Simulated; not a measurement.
# TiI2 (1T sheet): how robust is the cRPA U?

Wanted: the sensitivity and cost of U and J for TiI2 (1T sheet).

Main program and level: unnamed code; constrained RPA on PBE, plane waves, PAW.

### Step 1. Starting point

The cell holds 3 atoms: 1 Ti and 2 I. Cell: a = 3.842 Å, b = 3.842 Å, c = 30.583 Å, α = 90.0°, β = 90.0°, γ = 120.0°. Vacuum lies along c.

The structure was relaxed with PBE. The structure was generated from a model, not taken from a measurement. The runs that relaxed it are not among those shown. The program's search for lower electronic states was switched off, so nothing shows that the state found is the lowest. Spin-orbit coupling is left out unless a step names it. The default PAW set here is soft_2. Its files were made with PBE. The Coulomb interaction is cut off across the vacuum.

### Step 2. Base: Ti t2g, bands v1 to c2, 6×6×1 mesh, medium accuracy

Constrained RPA screens the interaction with every transition except those inside the target bands, which a later many-body model would treat itself.

Contents of input.yaml:

```yaml
crystal:
  lattice:
    - [0.0, 2.71687646, 2.71687646]
    - [2.71687646, -2.71687646, 0.0]
    - [17.65698339, 17.65698339, -17.65698339]
  atoms:
    - { symbol: Ti, position: [0.0, 0.0, 0.3170311585] }
    - { symbol: I, position: [0.3333333333, 0.6666666667, 0.3747372312] }
    - { symbol: I, position: [0.6666666667, 0.3333333333, 0.2593250857] }
  periodic: [true, true, false]
kpoints:
  mp_grid: { grid: [6, 6, 1] }
hamiltonian:
  xc: pbe
scf:
  occupations: { method: gaussian, width: 0.08 }
  n_extra_bands: 19
  max_iter: 150
  lower_state_search: "off"
output:
  crpa:
    kmesh: [6, 6, 1]
    target_bands: [v1, c2]
    projections: [{ species: Ti, l: d, shell: 3, orbitals: [dxz, dyz, dxy] }]
  local_orbitals:
    kmesh: [12, 12, 1]
    orbitals: [{ species: Ti, l: d, shell: 3, orbitals: [dxz, dyz, dxy] }]
    window: { bands: [v1, c2] }
    seedname: lo
```

Command:

```sh
dft run input.yaml --threads 4 --pin off --max-ram 14745MiB --backend cpu --events-out ev --progress --plain --runs-dir out
```

Numbers of over 12 decimals in the logs are rounded to 6 here.

The program printed:

```text
scf.n_extra_bands = 19 over 23 filled bands (N_el = 46.0): the run solves 42 bands
Engine: dft, aarch64-unknown-linux-gnu
Pseudopotentials: kind: paw
Pseudopotential: Ti, paw, valence charge 12, recommended cutoff 420 eV (normal), Ti.paw
Pseudopotential: I, paw, valence charge 17, recommended cutoff 420 eV (normal), I.paw
Functional definition: PBE
  parameter kappa = 0.804
  parameter beta = 0.066725
  exchange = pbe_x(kappa = kappa, mu = beta*pi^2/3)
  correlation = pbe_c(beta = beta)
Crystal: 3 atoms, lattice volume = 391.001 Å³
Basis set: ecut = 420 eV, 7579 PW (Γ)
Bands: 42, of which v1, the nominal top of the filled ones, is band 23 counted from 1 (22 counted from 0)
Symmetry: 12 space group operations
Space group: P-3m1 (ITA 164), of the structure as read, at distance tolerance 7.3e-5 Å
k-points: 7 of 36
Non-local potential: Ti, projectors of the file, l = 0: 3, l = 1: 2, l = 2: 3, l = 3: 1
Non-local potential: I, projectors of the file, l = 0: 2, l = 1: 2, l = 2: 2, l = 3: 2
PAW form: soft (Blöchl's): semilocal exchange-correlation on the pseudo side does not see the compensation charge
PAW one-centre angular grid: Ti, 590 points (default); XC on 64 Gauss nodes
PAW one-centre angular grid: I, 590 points (default); XC on 64 Gauss nodes
Initial density: superposition of atomic densities (neutral atoms: chi_scale 0, normalization atom), corrected by the library's trained network
Initial wavefunctions: pseudopotential atomic-orbital guess
Functional: x = pbe(κ = 0.804, μ = 0.219515), c = pbe(β = 0.066725)
SCF iter   1: F=—  HF=-17527.314074 eV  |F-HF|=—  |Δ(HF+E_count)|=         —  Δρ=1.78e-3  dr2=5.25e-2  ethr=1.77e-3  ⟨swp⟩=11.7  Hψ=2057  notcnv=0  defer=49
preconditioner: auto → LDOS  [insulator: Δε(μ)=0.124 eV  Ē_g=11.358 eV  σ=0.080 eV  W_gap=0.73  n_scr=36 (ndim 8)  ℏωp=8.0 eV  f_vac=0.753  D(μ)=2.95/eV (n_scr^D=10)  ε∞_Penn≈1.5  β→1.0]
SCF iter   2: F=—  HF=-17527.308628 eV  |F-HF|=—  |Δ(HF+E_count)|=   5.45e-3  Δρ=1.34e-3  dr2=8.62e-3  ethr=1.14e-4  ⟨swp⟩=3.4  Hψ=593  notcnv=0  defer=90
SCF iter   3: F=—  HF=-17527.307043 eV  |F-HF|=—  |Δ(HF+E_count)|=   1.58e-3  Δρ=5.66e-4  dr2=2.47e-3  ethr=1.87e-5  ⟨swp⟩=3.0  Hψ=438  notcnv=0  defer=90
SCF iter   4: F=—  HF=-17527.306585 eV  |F-HF|=—  |Δ(HF+E_count)|=   4.59e-4  Δρ=1.67e-4  dr2=1.47e-4  ethr=5.37e-6  ⟨swp⟩=3.7  Hψ=422  notcnv=0  defer=90
SCF iter   5: F=—  HF=-17527.306565 eV  |F-HF|=—  |Δ(HF+E_count)|=   1.95e-5  Δρ=4.55e-5  dr2=1.33e-5  ethr=3.19e-7  ⟨swp⟩=2.6  Hψ=289  notcnv=0  defer=90
SCF iter   6: F=—  HF=-17527.306566 eV  |F-HF|=—  |Δ(HF+E_count)|=   8.25e-7  Δρ=1.57e-5  dr2=1.54e-6  ethr=2.89e-8  ⟨swp⟩=3.0  Hψ=510  notcnv=0  defer=89
SCF iter   7: F=—  HF=-17527.306567 eV  |F-HF|=—  |Δ(HF+E_count)|=   4.73e-7  Δρ=4.78e-6  dr2=1.12e-7  ethr=3.35e-9  ⟨swp⟩=2.3  Hψ=240  notcnv=0  defer=89
SCF iter   8: F=-17527.306567 eV  HF=-17527.306567 eV  |F-HF|=2.18e-8  |Δ(HF+E_count)|=   6.13e-8  Δρ=9.75e-7  dr2=3.80e-9  ethr=2.17e-10  ⟨swp⟩=20.9  Hψ=2284  notcnv=0
SCF 1 converged in 8 iterations: F = -17527.306567 eV  dr2 = 3.80e-9
[...]
NSCF: frozen V_eff on 22 k-points
NSCF: frozen V_eff on 7 k-points
[...]
cRPA screening: q 1/36
cRPA screening: q 2/36
cRPA screening: q 8/36 (q-point 3)
cRPA screening: q 14/36 (q-point 4)
cRPA screening: q 17/36 (q-point 8)
cRPA screening: q 23/36 (q-point 9)
cRPA screening: q 35/36 (q-point 15)
SCF converged after 8 iterations
Free energy (F): -17527.306567 eV
Harris-Foulkes:  -17527.306567 eV  (|F-HF|=2.18e-8)
Internal energy: -17527.295510 eV  (E = F + TS)
E sigma→0 (E₀):  -17527.301038 eV
Entropy (-TS):   -0.011057 eV (-3.686 meV/atom)
Fermi energy:    -3.573308 eV
--- Per-component energies (eV) ---
  E_band       = -1520.593847
  E_kinetic    = 650.026676
  E_local      = -91479.330530  (includes V_loc(G=0)·N_el)
  E_nonlocal   = -170.340975
  E_hartree    = 45431.858348
  E_xc         = -353.000853
  E_vxc        = -378.466267  (∫ρ·V_xc dr)
  E_paw        = -10681.684414  (= ΣΔE_a)
  E_vpaw       = -1006.202885  (= ΣTr[D̂ρ^β])
  E_aug_tail   = 0.000105  (compensation charges beyond the density's cutoff)
  E_ewald      = 39075.176135
  E_smearing   = -0.011057  (= −TS)
  E_closure    = 0.000000  (closes the sum)
  Σ components = -17527.306567   (vs F -17527.306567, Δ=0.00e0)
--- Band table (eV; the first three rows and the last of 7) ---
  k-point 0: bands = [... 19 lower, -6.8257, -5.6016, -5.6016, -3.7160, -3.6289, -3.6289, -2.0796, -2.0796, ... 15 higher]
  k-point 1: bands = [... 19 lower, -6.9363, -6.8937, -6.0610, -3.8437, -3.3122, -3.2921, -2.4743, -2.1406, ... 15 higher]
  k-point 2: bands = [... 19 lower, -7.3133, -7.0878, -6.6403, -4.2359, -2.9672, -2.8764, -2.0675, -2.0382, ... 15 higher]
  k-point 6: bands = [... 19 lower, -8.3080, -7.6706, -7.6706, -3.1161, -3.1161, -3.0559, -2.0899, -2.0899, ... 15 higher]
  the weakly bound empty levels are not read free of the cell's end (no_gap_told)
--- cRPA (band scheme, projected local orbitals): target bands 23..25 (1-based), 3 Wannier function(s), 6×6×1 mesh, 50 bands' worth read of 55 solved, ecut_chi 136.0 eV, v(q+G=0) probe_charge, pair densities all_electron ---
  χ-basis size per q: N_G = 1386..1439
  window electrons = 2.0000, filled by tetrahedron_uncorrected; constrained ε̄⁻¹(q = 0, 0) head = 0.646015; min gauge Gram eig = 0.7943
  Kanamori averages over each shell's own Wannier functions (sites counted from 0, functions from 1):
    Site 0, 3D, 3 of 5 d orbitals (Wannier functions 1, 2, 3; wannier90's mr 2, 3, 5):
      screened: U = 3.5695 eV, U' = 2.8676 eV, J = 0.3339 eV
      screened, to within: U = 1.4e-2 eV, U' = 1.4e-2 eV, J = 6.9e-4 eV
      bare: V = 13.3070 eV, V' = 12.3666 eV, J = 0.4544 eV
  Hermiticity witness max|P − P†| over intra, direct and exchange elements: 3.55e-15 eV (screened), 2.52e-17 eV (bare)
  Reality witness max|Im| over intra, direct and exchange elements: 5.10e-17 eV (screened), 6.45e-17 eV (bare)
```

Wall time 4.4 min (4 threads of Arm Neoverse V2, shared host); peak memory 2.1 GiB; 17 min of CPU time.

This step gave:

```yaml
u: 3.569 eV
u_prime_inter_orbital: 2.868 eV
j: 0.3339 eV
bare_v: 13.31 eV
bare_j: 0.4544 eV
stated_bound_on_u: 0.01306 eV
u_over_bare_v: 0.2682
electrons_in_the_window: 2.000
head_of_the_constrained_inverse_dielectric_matrix: 0.6460
least_eigenvalue_of_the_projection_s_overlap: 0.7943
target_functions: 3
bands_in_the_sums: 50
r_m_s_miss_of_the_model_bands: 7.82e-4 eV
width_of_the_target_bands: 1.804 eV
weight_of_the_projected_orbitals_in_the_window: 0.9027
```

On the Ti t2g shell, screening brings the on-site interaction from 13.3 eV down to U = 3.57 eV.

### Step 3. Changed: 3×3×1 mesh

input.yaml, as its differences from that of step 2:

```diff
@@ -21,9 +21,4 @@
   crpa:
-    kmesh: [6, 6, 1]
+    kmesh: [3, 3, 1]
     target_bands: [v1, c2]
     projections: [{ species: Ti, l: d, shell: 3, orbitals: [dxz, dyz, dxy] }]
-  local_orbitals:
-    kmesh: [12, 12, 1]
-    orbitals: [{ species: Ti, l: d, shell: 3, orbitals: [dxz, dyz, dxy] }]
-    window: { bands: [v1, c2] }
-    seedname: lo
```

The program printed:

```text
[...]
Crystal: 3 atoms, lattice volume = 391.001 Å³
Basis set: ecut = 420 eV, 7579 PW (Γ)
Bands: 42, of which v1, the nominal top of the filled ones, is band 23 counted from 1 (22 counted from 0)
Symmetry: 12 space group operations
[...]
k-points: 7 of 36
[...]
SCF iter   1: F=—  HF=-17527.314074 eV  |F-HF|=—  |Δ(HF+E_count)|=         —  Δρ=1.78e-3  dr2=5.25e-2  ethr=1.77e-3  ⟨swp⟩=11.7  Hψ=2057  notcnv=0  defer=49
[...]
SCF iter   8: F=-17527.306567 eV  HF=-17527.306567 eV  |F-HF|=2.18e-8  |Δ(HF+E_count)|=   6.13e-8  Δρ=9.75e-7  dr2=3.80e-9  ethr=2.17e-10  ⟨swp⟩=20.9  Hψ=2284  notcnv=0
SCF 1 converged in 8 iterations: F = -17527.306567 eV  dr2 = 3.80e-9
[...]
NSCF: frozen V_eff on 3 k-points
[...]
cRPA screening: q 1/9
cRPA screening: q 2/9
cRPA screening: q 8/9 (q-point 5)
SCF converged after 8 iterations
Free energy (F): -17527.306567 eV
[...]
Internal energy: -17527.295510 eV  (E = F + TS)
E sigma→0 (E₀):  -17527.301038 eV
Entropy (-TS):   -0.011057 eV (-3.686 meV/atom)
Fermi energy:    -3.573308 eV
[...]
--- Band table (eV; the first three rows and the last of 7) ---
  k-point 0: bands = [... 19 lower, -6.8257, -5.6016, -5.6016, -3.7160, -3.6289, -3.6289, -2.0796, -2.0796, ... 15 higher]
  k-point 1: bands = [... 19 lower, -6.9363, -6.8937, -6.0610, -3.8437, -3.3122, -3.2921, -2.4743, -2.1406, ... 15 higher]
  k-point 2: bands = [... 19 lower, -7.3133, -7.0878, -6.6403, -4.2359, -2.9672, -2.8764, -2.0675, -2.0382, ... 15 higher]
  k-point 6: bands = [... 19 lower, -8.3080, -7.6706, -7.6706, -3.1161, -3.1161, -3.0559, -2.0899, -2.0899, ... 15 higher]
  the weakly bound empty levels are not read free of the cell's end (no_gap_told)
[...]
χ-basis size per q: N_G = 1386..1439
[...]
Site 0, 3D, 3 of 5 d orbitals (Wannier functions 1, 2, 3; wannier90's mr 2, 3, 5):
      screened: U = 3.6177 eV, U' = 2.9100 eV, J = 0.3389 eV
      screened, to within: U = 1.5e-2 eV, U' = 1.5e-2 eV, J = 8.0e-4 eV
      bare: V = 13.4856 eV, V' = 12.5417 eV, J = 0.4592 eV
[...]
```

The job ended after 66 s (4 threads; peak memory 1.9 GiB).

Numbers from this step:

```
U                                                 : 3.618 eV
U prime (inter-orbital)                           : 2.910 eV
J                                                 : 0.3389 eV
bare V                                            : 13.49 eV
bare J                                            : 0.4592 eV
stated bound on U                                 : 0.01490 eV
U over bare V                                     : 0.2683
electrons in the window                           : 2.000
head of the constrained inverse dielectric matrix : 0.6001
least eigenvalue of the projection's overlap      : 0.8351
target functions                                  : 3
bands in the sums                                 : 50
width of the target bands                         : 1.804 eV
weight of the projected orbitals in the window    : 0.9027
```

On the Ti t2g shell, screening brings the on-site interaction from 13.5 eV down to U = 3.62 eV.

### Step 4. Changed: sums over states

input.yaml, as its differences from that of step 3:

```diff
@@ -21,4 +21,7 @@
   crpa:
-    kmesh: [3, 3, 1]
+    kmesh: [6, 6, 1]
     target_bands: [v1, c2]
     projections: [{ species: Ti, l: d, shell: 3, orbitals: [dxz, dyz, dxy] }]
+    accuracy: sum_over_states
+    n_empty_bands: 46
+    ecut_chi: 250
```

The program printed:

```text
[...]
Crystal: 3 atoms, lattice volume = 391.001 Å³
Basis set: ecut = 420 eV, 7579 PW (Γ)
Bands: 42, of which v1, the nominal top of the filled ones, is band 23 counted from 1 (22 counted from 0)
Symmetry: 12 space group operations
[...]
k-points: 7 of 36
[...]
χ-basis size per q: N_G = 3463..3567
[...]
U and J over all bands: no bound (output.crpa.accuracy: sum_over_states); those below are of the sums over the bands read on the sphere of ecut_chi, with what the atoms add
[...]
Site 0, 3D, 3 of 5 d orbitals (Wannier functions 1, 2, 3; wannier90's mr 2, 3, 5):
      screened: U = 3.6864 eV, U' = 2.9053 eV, J = 0.3640 eV
      bare: V = 13.3070 eV, V' = 12.3666 eV, J = 0.4544 eV
[...]
[key lines of the parts left out:]
SCF converged after 8 iterations
Free energy (F): -17527.306567 eV
Fermi energy:    -3.573308 eV
```

Wall time 68 s (4 threads); peak memory 1.6 GiB.

This variant gives U = 3.69 eV against 3.57 eV. It is a finite sum over empty states with no bound on its error and stays out of the table below.

### Step 5. Changed: accuracy low

input.yaml, as its differences from that of step 4:

```diff
@@ -24,4 +24,2 @@
     projections: [{ species: Ti, l: d, shell: 3, orbitals: [dxz, dyz, dxy] }]
-    accuracy: sum_over_states
-    n_empty_bands: 46
-    ecut_chi: 250
+    accuracy: low
```

The program printed:

```text
[...]
Crystal: 3 atoms, lattice volume = 391.001 Å³
Basis set: ecut = 420 eV, 7579 PW (Γ)
Bands: 42, of which v1, the nominal top of the filled ones, is band 23 counted from 1 (22 counted from 0)
Symmetry: 12 space group operations
[...]
k-points: 7 of 36
[...]
the weakly bound empty levels are not read free of the cell's end (no_gap_told)
[...]
χ-basis size per q: N_G = 1386..1439
[...]
Site 0, 3D, 3 of 5 d orbitals (Wannier functions 1, 2, 3; wannier90's mr 2, 3, 5):
      screened: U = 3.5559 eV, U' = 2.8554 eV, J = 0.3333 eV
      screened, to within: U = 9.5e-2 eV, U' = 9.5e-2 eV, J = 6.1e-3 eV
      bare: V = 13.3070 eV, V' = 12.3666 eV, J = 0.4544 eV
[...]
[key lines of the parts left out:]
SCF converged after 8 iterations
Free energy (F): -17527.306567 eV
Fermi energy:    -3.573308 eV
```

Run time: 3.4 min. Hardware: 4 threads; peak memory 2 GiB; 13 min of CPU time.

This step gave:

```
U                                                 : 3.556 eV
U prime (inter-orbital)                           : 2.855 eV
J                                                 : 0.3333 eV
bare V                                            : 13.31 eV
bare J                                            : 0.4544 eV
stated bound on U                                 : 0.09468 eV
U over bare V                                     : 0.2672
electrons in the window                           : 2.000
head of the constrained inverse dielectric matrix : 0.6460
least eigenvalue of the projection's overlap      : 0.7943
target functions                                  : 3
bands in the sums                                 : 50
width of the target bands                         : 1.804 eV
weight of the projected orbitals in the window    : 0.9027
```

On the Ti t2g shell, screening brings the on-site interaction from 13.3 eV down to U = 3.56 eV.

### Step 6. Changed: one k-point

input.yaml, as its differences from that of step 5:

```diff
@@ -21,5 +21,4 @@
   crpa:
-    kmesh: [6, 6, 1]
+    kmesh: [1, 1, 1]
     target_bands: [v1, c2]
     projections: [{ species: Ti, l: d, shell: 3, orbitals: [dxz, dyz, dxy] }]
-    accuracy: low
```

The program printed:

```text
[...]
Crystal: 3 atoms, lattice volume = 391.001 Å³
Basis set: ecut = 420 eV, 7579 PW (Γ)
Bands: 42, of which v1, the nominal top of the filled ones, is band 23 counted from 1 (22 counted from 0)
Symmetry: 12 space group operations
[...]
k-points: 7 of 36
[...]
the weakly bound empty levels are not read free of the cell's end (no_gap_told)
[...]
χ-basis size per q: N_G = 1439..1439
[...]
Site 0, 3D, 3 of 5 d orbitals (Wannier functions 1, 2, 3; wannier90's mr 2, 3, 5):
      screened: U = 2.3859 eV, U' = 1.5816 eV, J = 0.3540 eV
      screened, to within: U = 7.8e-3 eV, U' = 7.8e-3 eV, J = 1.5e-3 eV
      bare: V = 15.1976 eV, V' = 14.1612 eV, J = 0.4883 eV
[...]
[key lines of the parts left out:]
SCF converged after 8 iterations
Free energy (F): -17527.306567 eV
Fermi energy:    -3.573308 eV
```

It took 19 s on 4 threads; peak memory 1.6 GiB.

The run ended normally, though the input holds a fault or crude settings.

The fault put into this input: one k-point. It printed U = 2.39 eV, which is no property of the model meant.

(Continued in part 2 of 2.)

[Paths, hosts, dates, memory and timing lines, banners, echoed tables and standing remarks are left out of the program output.]

[Logs are printed without paths, hosts, clocks, repeated set-up lines and the standing remarks that a program may print on its own settings, such as how far it seeks lower states.]

[Runs of the session that timed out or met a known fault of the program may be left out.]

[Hosts, paths, dates, database ids (printed as entryN), source tags and the programs' standing remarks are cut or masked in the printed files.]
